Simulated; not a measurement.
# Screening length and gate capacitance of an AB-stacked honeycomb AsN bilayer from the polarisability of one sheet

## Problem

Two sheets of honeycomb AsN, stacked AB, lie between two parallel gate planes. The designer of a gated layered device wants the capacitance of this arrangement. If it follows from the response of a single free sheet, other stacks can be estimated without a new calculation for each. The compound is hypothetical in this form: the cells were built from a structure type and relaxed in the computer.

The gates are ideal charge planes, each at a distance g from the nearest atoms. The atoms are held fixed, so only the electrons respond.

| quantity | symbol | value | unit | origin |
| --- | --- | --- | --- | --- |
| dipole of a cell per unit field along the normal, free honeycomb AsN monolayer, atoms held, small fields | α_a | 0.1255 | e Å²/V | computed [1] |
| area of its cell | A_a | 7.444 | Å² | computed [1] |
| distance between the outermost atomic planes of the stack | t | 5.084 | Å | computed [2] |
| area of the stack's cell | A_s | 7.346 | Å² | computed [2] |
| distance between the mid-planes of neighbouring sheets | d_12 | 4.151 | Å | computed [3] |
| gap of the stack along its band path | E_g | 0.3033 | eV | computed [3] |
| distance from the outermost atoms to each gate's charge plane | g | 4 | Å | chosen condition |
| relative permittivity of SiO₂ in the definition of the equivalent oxide thickness | ε_ox | 3.9 | – | convention |

[1] Computed: unnamed code, plane-wave DFT, r2SCAN-D4, built-in PAW; response to a field along the normal, atoms held.

[2] Computed: unnamed code, plane-wave DFT, LDA, built-in PAW; response to a field along the normal, atoms held.

[3] Computed: unnamed code, plane-wave DFT, LDA, built-in PAW.

Constants: ε_0 = 8.8542×10⁻¹² F/m; e = 1.6022×10⁻¹⁹ C.

(a) Show that a sheet lowers the voltage between the gates as if it removed a length ℓ of vacuum, and that these lengths add in a stack.

(b) Find ℓ for one sheet and for the bilayer. Compare the latter with the distance t between the outermost atomic planes.

(c) Find the capacitance per area, the equivalent oxide thickness (EOT) and the effective permittivity of the space between the gates.

(d) The bilayer was also computed as a whole in a field. Judge the additive rule against that result.

## Solution

### A sheet as a missing length of vacuum

With charge density σ on the gates, the displacement D = σ is the same at every height. The field in the vacuum is F₀ = σ/ε₀. Inside a sheet, averaged over the cell area, it is (D − P)/ε₀. The integral of the polarisation P through one sheet is its induced dipole per area, p/A, which lowers the voltage by p/(ε₀A).

For small fields p = αF₀. Here α is defined by the field outside the layer, so it already contains the depolarisation within a single layer. The voltage lost is F₀ℓ, with

ℓ = α/(ε₀A)

A uniformly polarised sheet makes no field outside itself, and the lateral ripples of the real field die out within a fraction of a lattice constant. Each sheet therefore feels the same F₀. If it also responds as it does when free, which is the main approximation, the lengths add like capacitors in series:

V = F₀(d − Σℓ)

C/A = ε₀/(d − Σℓ)

Both sheets are buckled: t − d₁₂ = 5.084 − 4.151 = 0.933 Å is their mean thickness between atomic planes. As and N thus lie at different heights, and each sheet has a permanent dipole. This can add a constant to V but leaves the differential capacitance unchanged.

### Screening lengths

The vacuum permittivity in suitable units is

ε₀ = (8.8542×10⁻¹² F/m)/(1.6022×10⁻¹⁹ C) × 10⁻¹⁰ m/Å = 0.005526 e/(V Å)

For one sheet,

ℓₐ = αₐ/(ε₀Aₐ) = 0.1255/(0.005526 × 7.444) = 3.051 Å

and for two,

ℓ = 2ℓₐ = 2 × 3.051 = 6.102 Å

This exceeds t = 5.084 Å. A slab of thickness τ and permittivity ε has

ℓ = τ(1 − 1/ε)

which stays below τ for any finite ε > 1. Taking τ = t would therefore give a negative permittivity. The electron cloud extends beyond the outer nuclei, so t is not the dielectric thickness. Using ℓ avoids having to choose one.

### Capacitance and oxide thickness

The gate distance is

d = t + 2g = 5.084 + 2 × 4 = 13.08 Å

and the vacuum-equivalent thickness is

dᵥ = d − ℓ = 13.08 − 6.102 = 6.978 Å

The capacitance follows, with 1 F/m² = 100 µF/cm²:

C/A = ε₀/dᵥ = (8.8542×10⁻¹²)/(6.978×10⁻¹⁰) × 100 = 1.269 µF/cm²

An oxide layer of equal capacitance has the thickness

EOT = 3.9 dᵥ = 3.9 × 6.978 Å = 27.2 Å = 2.72 nm

The effective permittivity is

ε_eff = d/dᵥ = 13.08/6.978 = 1.87

This last value belongs to the whole space, including the chosen clearances, and is not a material constant of AsN.

### The bilayer computed as a whole

Monolayer and bilayer were relaxed with different functionals and have slightly different cell areas. Spreading the same dipoles over the bilayer's cell gives

ℓ′ = 2αₐ/(ε₀Aₛ) = 2 × 0.1255/(0.005526 × 7.346) = 6.183 Å

| quantity | model | reference value | unit | model less reference |
| --- | --- | --- | --- | --- |
| screening length; reference: the whole stack in a field, dipole per area over ε₀ times the field | 6.102 | 6.927 (a) | Å | −0.825 (−11.9 %) |
| screening length with the stack's cell area | 6.183 | 6.927 (a) | Å | −0.744 (−10.7 %) |
| capacitance per area; reference: the same gates with the stack's own screening length | 1.269 | 1.439 (a) | µF/cm² | −0.170 (−11.8 %) |

(a) Full calculation, as in [2].

The reference for ℓ is an LDA calculation of the free bilayer in a uniform field, not a measurement. The additive rule falls 0.825 Å, or 11.9 %, below it. The reference capacitance uses the same gates and the same formula, so it repeats this test in other units. In EOT the miss makes the estimate about 0.3 nm too thick.

The change of area closes only 0.081 Å of the difference, and even that assumes that α is unaffected by the change of cell.

The functional can also act through the permittivity. At fixed τ, the slab formula gives a relative change in ℓ equal to that in ε divided by ε − 1. If each sheet is assigned the spacing d₁₂ as its thickness, ε is roughly 4. A 10 % higher permittivity in LDA than in r2SCAN, taken as an example, would then raise ℓ by only about 3 %. A difference of that size would explain only a minor part of the miss.

The likely larger part is charge moving from one layer towards the other, which the additive rule excludes. The full calculation shows strong polarisation in the space between them: midway, the field falls to about a tenth of its value outside. The bilayer's LDA gap along the band path is only 0.3033 eV, largely because the permanent dipoles of both layers point the same way and shift the levels of one against those of the other. Such a small gap makes this charge motion easier.

The reference has a weakness here. Its electronic occupations were smeared over 0.05 eV, about a sixth of the gap. A few electrons then occupy the conduction band of one layer and leave holes in the valence band of the other, and the applied field changes their number. This artificial electronic temperature may account for a large part of the extra screening. LDA usually makes gaps too small, which strengthens the effect. The reference may therefore overstate the error of the additive rule for a cold bilayer. A monolayer response in LDA and a bilayer response with less smearing, neither of which is used here, would separate the causes.

### Range of validity and limiting input

The additive rule agrees with this reference to roughly a tenth. It should worsen where stacking nearly closes the gap, and it fails if the bilayer becomes metallic. Letting the atoms move adds an ionic response, which can be large in polar sheets. It would raise the static capacitance above the electronic value found here. A real metal gate could also exchange charge with the stack.

For the gates as specified, the limiting input is the polarisability αₐ of one layer. The screening length is proportional to it, while for small changes

δC/C = (ℓ/dᵥ) δα/α

The factor is about 0.9, so an error of a few per cent in αₐ passes almost unchanged into the capacitance. In a real device the clearance g matters as well: an extra 0.1 Å at both gates lowers C by about 3 %.

Measured cost of this study's runs, whether or not they are used above (AsN, k-mesh 18×18×1), on shared hosts:

| run | level | atoms | cutoff | hardware | runs | wall time |
| --- | --- | --- | --- | --- | --- | --- |
| SCF, bands and DOS | LDA | 4 | 420 eV | 2 threads of Arm Neoverse N1 | 2 | 62 to 84 s each |
| SCF and bands | LDA | 4 | 420 eV | 2 threads of Arm Neoverse N1 | 4 | 39 to 54 s each |
| SCF, bands and DOS | r2SCAN-D4 | 2 | 500 eV | 2 threads of Arm Neoverse V2 | 2 | 20 to 22 s each |
| SCF and bands | r2SCAN-D4 | 2 | 500 eV | 2 threads of Arm Neoverse V2 | 4 | 11 s each |
